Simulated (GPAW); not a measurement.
# CrTe2 (2H monolayer): G0W0 on several meshes in GPAW

How does the mesh move the gap of CrTe2 (2H monolayer)?

Method: PBE and many-body steps on it, plane waves, in GPAW 26.7.0.

## (1) The starting structure

The cell holds 3 atoms: 1 Cr and 2 Te. Cell: a = 3.469 Å, b = 3.469 Å, c = 14.600 Å, α = 90.0°, β = 90.0°, γ = 120.0°. Vacuum lies along c.

Structure file:

```xyz
3
Lattice="3.4691 0.0000 0.0000 -1.7346 3.0044 0.0000 0.0000 0.0000 14.6000" Properties=species:S:1:pos:R:3
Cr    0.0000    2.0029    7.3000
Te    1.7346    1.0015    9.0049
Te    1.7346    1.0015    5.5951
```

The structure was relaxed with PBE. The runs that relaxed it are not among those shown. Spin-orbit coupling is left out unless a step names it.

## (2) Empty states on the mesh, 12×12×1 mesh, 257 bands

This step: GPAW 26.7.0; DFT, PBE, plane waves, PAW.

The sums over transitions need many empty states on a uniform mesh; this step solves for them.

File run.py:

```python
import json
import numpy as np
from gpaw.mpi import world
from gpaw import GPAW

calc = GPAW('gs.gpw').fixed_density(kpts={'size': (12, 12, 1), 'gamma': True},
    parallel={'domain': 1, 'band': 1},
    txt='nscf.txt')
calc.diagonalize_full_hamiltonian(nbands=257)
calc.write('full.gpw', mode='all')
res = {}
kpts = calc.get_ibz_k_points()
res['kpts'] = kpts
res['eigenvalues'] = [calc.get_eigenvalues(kpt=k) for k in range(len(kpts))]
res['n_electrons'] = calc.get_number_of_electrons()

if world.rank == 0:
    with open('result.json', 'w') as f:
        json.dump(res, f, default=lambda x: x.tolist())
```

Started as:

```bash
$ mpirun -n 4 gpaw python run.py
```

Numbers of over 12 decimals in the logs are rounded to 6 here.

Output:

```text
Diagonalizing LCAO Hamiltonian
Converting LCAO to pw mode
convergence criteria:
- Maximum integral of absolute [eigenst]ate change: 4e-08 eV^2 / valence electron
maximum number of iterations: 100

SCF iterations
|iter     |     time |      energy | eigst |  dens |
|iter:   1|  |             | +0.29 |       |
|iter:   2|  |             | -1.31 |       |
|iter:   3|  |             | -2.31 |       |
[...]
|iter:  14|  |             | -7.22 |       |
|iter:  15|  |             | -7.38 |       |
|iter:  16|  |             | -7.64c|       |
SCF steps: 16
  __  _  _
 | _ |_)|_||  |
 |__||  | ||/\| - 26.7.0

Input parameters:
  mode=PW(ecut=450.000000),
  convergence={'density': 1e-06, 'bands': -3},
  gpts=array([18, 18, 72]),
  kpts=MonkhorstPack(size=(12, 12, 1), gamma=True),
  maxiter=100,
  nbands=16,
  occupations=Occupations(name='fermi-dirac', width=0.001, fixmagmom=False),
  parallel={'domain': 1, 'band': 1},
  xc=XC(name='PBE')
Matrix size: 3276x3276
# Writing to full.gpw (mode='all')
  [... matrices ...]

timing:  # [seconds]
  Total: 188.459  # ━━━━━━━━━━━━━━━━━━━━━━━━━━━━━━━━━━━━━━━━━━━━━━━━━━━━━━━━━
```

Elapsed: 3.3 min, on 4 MPI ranks of Arm Neoverse V1, shared host; peak memory 4.3 GiB; 13 min of CPU time.

Numbers from this step:

| Quantity | Value |
| --- | --- |
| gap | 0.5275 eV |
| k of the valence top | 0.3333, 0.3333, 0 |
| k of the conduction bottom | 0.3333, 0.3333, 0 |
| least direct gap | 0.5275 eV |
| k points computed | 19 |
| lowest point of the top converged band, above the valence top | 73.3559 eV |

On this mesh the gap is 0.527 eV.

## (3) 12×12×1

Now the one-shot GW correction: screening in the RPA, then the self-energy of the levels asked for.

This step: G0W0 on PBE, plane waves, PAW.

File run.py:

```python
import json
import numpy as np
from gpaw.mpi import world
from gpaw.response.g0w0 import G0W0

gw = G0W0('full.gpw',
    filename='gw',
    kpts=[0, 9],
    bands=(7, 11),
    ecut=24,
    nbands=40,
    truncation='2D',
    integrate_gamma='sphere',
    q0_correction=True,
    frequencies={'type': 'nonlinear', 'domega0': 0.15, 'omega2': 15.0},
    eta=0.1,
    nblocksmax=True)
gw.calculate()
res = {mode: {k: v for k, v in r.items() if k != 'sigma_eskwn'}
       for mode, r in gw.all_results.items()}

if world.rank == 0:
    with open('result.json', 'w') as f:
        json.dump(res, f, default=lambda x: x.tolist())
```

Started as:

```bash
$ mpirun -n 4 gpaw python run.py
```

Output:

```text
Using integrator: PointIntegrator
NonLinearFrequencyDescriptor(from 0.000 to 31.339 eV, 113 points)
Nonperiodic BCs:  [False False  True]
Using integrator: PointIntegrator
NonLinearFrequencyDescriptor(from 0.000 to 31.339 eV, 113 points)
Nonperiodic BCs:  [False False  True]
Applying analytical 2D correction to W:
    Evaluating Gamma point contribution to W on a 13x13x1 grid
  ___  _ _ _
 |   || | | |
 | | || | | |
 |__ ||_____|
 |___|

BZ k-points: Symmetries present (total): 12

  [... matrices ...]
144 k-points: 12 x 12 x 1 Monkhorst-Pack grid + [1/24,1/24,0.000000]
19 k-points in the irreducible part of the Brillouin zone
       k-points in crystal coordinates                weights
   0:    -0.00000000   -0.00000000    0.00000000          1/144
   1:     0.08333333   -0.00000000    0.00000000          6/144
   2:     0.16666667   -0.08333333    0.00000000          6/144
   3:     0.16666667   -0.00000000    0.00000000          6/144
   4:     0.25000000   -0.08333333    0.00000000         12/144
   5:     0.25000000   -0.00000000    0.00000000          6/144
   6:     0.33333333   -0.16666667    0.00000000          6/144
   7:     0.33333333   -0.08333333    0.00000000         12/144
   8:     0.33333333   -0.00000000    0.00000000          6/144
   9:     0.33333333    0.33333333    0.00000000          2/144
          ...
  18:     0.50000000    0.50000000    0.00000000          3/144

Distributing spins, k-points and bands (1 x 2 x 4) over 1 process
Number of blocks: 4

Quasi particle states:
k-points (IBZ indices): [0, 9]
Band range: (7, 11)
  [... matrices ...]
Computational parameters:
Plane wave cut-off: 24 eV
Number of bands: 40
Coulomb cutoff: 2D
Broadening: 0.1 eV

fxc modes: GW
Kernel: RPA
Using full-frequency real axis integration
Summing all q:

Calculating screened Coulomb potential
2D Coulomb truncation
NonLinearFrequencyDescriptor(from 0.000 to 31.339 eV, 113 points)
Removing empty qpoint cache files...

Calculating chi0 body with:
    Ground state adapter containing:
    Number of spins: 1
    Number of kpoints: 144
    Number of irreducible kpoints: 19
    Number of completely occupied states: 9
    Number of partially occupied states: 9
    Occupied states memory: 3.20361328125 M / cpu

    Linear response parametrization:
    q_c: [-2.0816681711721685e-17, -2.0816681711721685e-17, 0.0]
    Number of frequency points: 113
    Planewave cutoff: 24.0
    Number of bands: 40
    Number of planewaves: 53
    Broadening (eta): 0.1
    comm.size: 4
    kncomm.size: 1
    blockcomm.size: 4

    Memory estimate of potentially large arrays:
        chi0_wGG: 1.210850 M / cpu
Integrating chi0 body.

Symmetries of q_c:
    Direct symmetries (Uq -> q): 12
    Indirect symmetries (TUq -> q): 12
In total 24 allowed symmetries.

  [... matrices ...]
19 groups of equivalent kpoints. 86.805556% reduction.

Integral kind: spectral function
Integrating chi0 head and wings.

Symmetries of q_c:
    Direct symmetries (Uq -> q): 12
    Indirect symmetries (TUq -> q): 12
In total 24 allowed symmetries.

  [... matrices ...]
19 groups of equivalent kpoints. 86.805556% reduction.

Integral kind: spectral function wings

Calculating chi0 body with:
    Ground state adapter containing:
    Number of spins: 1
    Number of kpoints: 144
    Number of irreducible kpoints: 19
    Number of completely occupied states: 9
    Number of partially occupied states: 9
[... the further q-points ...]

Results:
f:      Occupation numbers
eps:     KS-eigenvalues [eV]
vxc:     KS vxc [eV]
exx:     Exact exchange [eV]
sigma:   Self-energies [eV]
dsigma:  Self-energy derivatives
Z:       Renormalization factors
qp:      QP-energies [eV]

k-point 0 (0): (-0.000, -0.000, 0.000)                GW
band       f     eps     vxc     exx   sigma  dsigma       Z      qp
                                                                   GW
   7   1.000   0.270 -23.029 -23.412   2.078  -0.545   0.647   1.367
   8   1.000   0.628 -21.969 -22.065   1.607  -0.594   0.627   1.575
   9   0.000   4.057 -17.789 -13.242  -2.612  -0.455   0.687   5.387
  10   0.000   4.057 -17.789 -13.242  -2.612  -0.455   0.687   5.387

k-point 1 (9): (0.333, 0.333, 0.000)                GW
band       f     eps     vxc     exx   sigma  dsigma       Z      qp
                                                                   GW
   7   1.000  -0.349 -18.690 -20.392   2.773  -0.555   0.643   0.340
   8   1.000   0.899 -23.475 -22.756   1.006  -0.592   0.628   1.983
   9   0.000   1.426 -24.641 -19.768  -2.455  -0.634   0.612   2.907
  10   0.000   2.162 -22.431 -17.448  -2.723  -0.540   0.649   3.630
```

Elapsed: 2 min, on 4 MPI ranks; peak memory 2.2 GiB.

Numbers from this step:

```
G0W0 gap on the points computed              : 0.9236 eV
least direct G0W0 gap on the computed points : 0.9236 eV
Z at the valence top                         : 0.6283
Z at the conduction bottom                   : 0.6121
starting gap on the mesh                     : 0.5275 eV
k of the valence top                         : 0.3333, 0.3333, 0
k of the conduction bottom                   : 0.3333, 0.3333, 0
```

The gap on the mesh goes from 0.53 eV to 0.92 eV, a correction of +0.40 eV.

## (4) Empty states on the mesh, 15×15×1 mesh, 50 bands

This step: DFT, PBE, plane waves, PAW.

File run.py:

```python
import json
import numpy as np
from gpaw.mpi import world
from gpaw import GPAW

calc = GPAW('gs.gpw').fixed_density(kpts={'size': (15, 15, 1), 'gamma': True},
    nbands=58,
    convergence={'bands': 50},
    txt='nscf.txt')
calc.write('full.gpw', mode='all')
res = {}
kpts = calc.get_ibz_k_points()
res['kpts'] = kpts
res['eigenvalues'] = [calc.get_eigenvalues(kpt=k) for k in range(len(kpts))]
res['n_electrons'] = calc.get_number_of_electrons()

if world.rank == 0:
    with open('result.json', 'w') as f:
        json.dump(res, f, default=lambda x: x.tolist())
```

Started as:

```bash
$ mpirun -n 4 gpaw python run.py
```

Output:

```text
Diagonalizing LCAO Hamiltonian
Converting LCAO to pw mode
convergence criteria:
- Maximum integral of absolute [eigenst]ate change: 4e-08 eV^2 / valence electron
maximum number of iterations: 100

SCF iterations
|iter     |     time |      energy | eigst |  dens |
|iter:   1|  |             | +3.68 |       |
|iter:   2|  |             | +2.33 |       |
|iter:   3|  |             | +1.79 |       |
[...]
|iter:  15|  |             | -6.94 |       |
|iter:  16|  |             | -7.25 |       |
|iter:  17|  |             | -7.54c|       |
SCF steps: 17
  __  _  _
 | _ |_)|_||  |
 |__||  | ||/\| - 26.7.0

Input parameters:
  mode=PW(ecut=450.000000),
  convergence={'bands': 50},
  gpts=array([18, 18, 72]),
  kpts=MonkhorstPack(size=(15, 15, 1), gamma=True),
  maxiter=100,
  nbands=58,
  occupations=Occupations(name='fermi-dirac', width=0.001, fixmagmom=False),
  parallel={},
  xc=XC(name='PBE')
# Writing to full.gpw (mode='all')
  [... matrices ...]

timing:  # [seconds]
  Total: 0.052  # ━━━━━━━━━━━━━━━━━━━━━━━━━━━━━━━━━━━━━━━━━━━━━━━━━━━━━━━━━━━
```

Run time: 39 s. Hardware: 4 MPI ranks; peak memory 0.86 GiB; 2.6 min of CPU time.

This step gave:

```
gap                                                           : 0.5275 eV
k of the valence top                                          : 0.3333, 0.3333, 0
k of the conduction bottom                                    : 0.3333, 0.3333, 0
least direct gap                                              : 0.5275 eV
k points computed                                             : 27
lowest point of the top converged band, above the valence top : 19.54 eV
```

On this mesh the gap is 0.527 eV.

## (5) 15×15×1

This step: G0W0 on PBE, plane waves, PAW.

File run.py:

```python
import json
import numpy as np
from gpaw.mpi import world
from gpaw.response.g0w0 import G0W0

gw = G0W0('full.gpw',
    filename='gw',
    kpts=[0, 12],
    bands=(7, 11),
    ecut=24,
    nbands=40,
    truncation='2D',
    integrate_gamma='sphere',
    q0_correction=True,
    frequencies={'type': 'nonlinear', 'domega0': 0.15, 'omega2': 15.0},
    eta=0.1,
    nblocksmax=True)
gw.calculate()
res = {mode: {k: v for k, v in r.items() if k != 'sigma_eskwn'}
       for mode, r in gw.all_results.items()}

if world.rank == 0:
    with open('result.json', 'w') as f:
        json.dump(res, f, default=lambda x: x.tolist())
```

Started as:

```bash
$ mpirun -n 4 gpaw python run.py
```

Output:

```text
Using integrator: PointIntegrator
NonLinearFrequencyDescriptor(from 0.000 to 31.339 eV, 113 points)
Nonperiodic BCs:  [False False  True]
Using integrator: PointIntegrator
NonLinearFrequencyDescriptor(from 0.000 to 31.339 eV, 113 points)
Nonperiodic BCs:  [False False  True]
Applying analytical 2D correction to W:
    Evaluating Gamma point contribution to W on a 11x11x1 grid
  ___  _ _ _
 |   || | | |
 | | || | | |
 |__ ||_____|
 |___|

BZ k-points: Symmetries present (total): 12

  [... matrices ...]
225 k-points: 15 x 15 x 1 Monkhorst-Pack grid
27 k-points in the irreducible part of the Brillouin zone
       k-points in crystal coordinates                weights
   0:     0.00000000    0.00000000    0.00000000          1/225
   1:     0.06666667    0.00000000    0.00000000          6/225
   2:     0.13333333   -0.06666667    0.00000000          6/225
[...]
9:     0.33333333   -0.13333333    0.00000000         12/225
          ...
  26:     0.46666667    0.46666667    0.00000000          6/225

Distributing spins, k-points and bands (1 x 2 x 4) over 1 process
Number of blocks: 4

Quasi particle states:
k-points (IBZ indices): [0, 12]
Band range: (7, 11)
  [... matrices ...]
Computational parameters:
Plane wave cut-off: 24 eV
Number of bands: 40
Coulomb cutoff: 2D
Broadening: 0.1 eV

fxc modes: GW
Kernel: RPA
Using full-frequency real axis integration
Summing all q:

Calculating screened Coulomb potential
2D Coulomb truncation
NonLinearFrequencyDescriptor(from 0.000 to 31.339 eV, 113 points)
Removing empty qpoint cache files...

Calculating chi0 body with:
    Ground state adapter containing:
    Number of spins: 1
    Number of kpoints: 225
    Number of irreducible kpoints: 27
    Number of completely occupied states: 9
[...]
q_c: [0.0, 0.0, 0.0]
    Number of frequency points: 113
    Planewave cutoff: 24.0
    Number of bands: 40
    Number of planewaves: 53
    Broadening (eta): 0.1
    comm.size: 4
    kncomm.size: 1
    blockcomm.size: 4

    Memory estimate of potentially large arrays:
        chi0_wGG: 1.210850 M / cpu
Integrating chi0 body.

Symmetries of q_c:
    Direct symmetries (Uq -> q): 12
    Indirect symmetries (TUq -> q): 12
In total 24 allowed symmetries.

  [... matrices ...]
27 groups of equivalent kpoints. 88.0% reduction.

Integral kind: spectral function
Integrating chi0 head and wings.

Symmetries of q_c:
    Direct symmetries (Uq -> q): 12
    Indirect symmetries (TUq -> q): 12
In total 24 allowed symmetries.

  [... matrices ...]
27 groups of equivalent kpoints. 88.0% reduction.

Integral kind: spectral function wings
256.930334s |

Calculating chi0 body with:
    Ground state adapter containing:
    Number of spins: 1
    Number of kpoints: 225
    Number of irreducible kpoints: 27
    Number of completely occupied states: 9
    Number of partially occupied states: 9
    Occupied states memory: 3.20361328125 M / cpu

[... the further q-points ...]

Results:
f:      Occupation numbers
eps:     KS-eigenvalues [eV]
vxc:     KS vxc [eV]
exx:     Exact exchange [eV]
sigma:   Self-energies [eV]
dsigma:  Self-energy derivatives
Z:       Renormalization factors
qp:      QP-energies [eV]

k-point 0 (0): (0.000, 0.000, 0.000)                GW
band       f     eps     vxc     exx   sigma  dsigma       Z      qp
                                                                   GW
   7   1.000   0.270 -23.029 -23.412   2.096  -0.548   0.646   1.377
   8   1.000   0.628 -21.969 -22.065   1.626  -0.594   0.628   1.588
   9   0.000   4.057 -17.789 -13.242  -2.631  -0.456   0.687   5.373
[...]
k-point 1 (12): (0.333, 0.333, 0.000)                GW
band       f     eps     vxc     exx   sigma  dsigma       Z      qp
                                                                   GW
[...]
9   0.000   1.426 -24.641 -19.771  -2.462  -0.632   0.613   2.902
  10   0.000   2.162 -22.431 -17.448  -2.737  -0.541   0.649   3.620
```

The job ended after 3.8 min (4 MPI ranks; peak memory 2.1 GiB).

This step gave:

| Property | Result |
| --- | --- |
| G0W0 gap on the points computed | 0.9121 eV |
| least direct G0W0 gap on the computed points | 0.9121 eV |
| Z at the valence top | 0.6273 |
| Z at the conduction bottom | 0.6128 |
| starting gap on the mesh | 0.5275 eV |
| k of the valence top | 0.3333, 0.3333, 0 |
| k of the conduction bottom | 0.3333, 0.3333, 0 |

Against G0W0 in GPAW (12×12×1 mesh, 40 bands, screening to 24 eV, full frequency, Hilbert transform), the gap moves by −0.012 eV.

## (6) Side by side

Times are wall times on 4 MPI ranks of Arm Neoverse V1, shared host, good to a factor of about two.

```
    run     mesh  bands  screening cutoff (eV)  DFT gap (eV)  gap on the mesh (eV)  direct (eV)     time
12×12×1  12×12×1     40                     24         0.527                 0.924        0.924    2 min
15×15×1  15×15×1     40                     24         0.527                 0.912        0.912  3.8 min
```

## (7) Summary of results

```json
{"12×12×1": "0.924 eV", "15×15×1": "0.912 eV", "known limits": "not at the basis limit; no spin polarisation; d states lean on the start; no spin-orbit coupling"}
```

15×15×1: −0.012 eV against 12×12×1. Bands and cutoff are finite, so the gap is not at the basis limit. The miss can reach some tenths of an eV and take either sign; the mesh is an error of its own. These stock PAW sets were not made for GW; the filled d or f shell of Te lies in the frozen core, which bears on start and correction. In the G0W0 runs levels were corrected at 2 k points alone, so a gap called «on the mesh» is the least over those, and an edge elsewhere would be missed. Mesh or cutoff lie under what a gap needs, so these runs test behaviour and cost; their gaps are not to be quoted. The runs have no spin polarisation. For a closed low-spin shell that is the natural state; where a d or f shell is open it is a constraint, and the gap is then not the crystal's own. With d states at the gap, one-shot GW leans hard on its start. The many-body steps are scalar-relativistic: spin-orbit coupling is not in them.

[Paths, hosts, dates, memory and timing lines, banners, echoed tables and standing remarks are left out of the program output.]

[Logs are printed without paths, hosts, clocks, repeated set-up lines and the standing remarks that a program may print on its own settings, such as how far it seeks lower states.]

[Runs of the session that timed out or met a known fault of the program may be left out.]

[Hosts, paths, dates, database ids (printed as entryN), source tags and the programs' standing remarks are cut or masked in the printed files.]
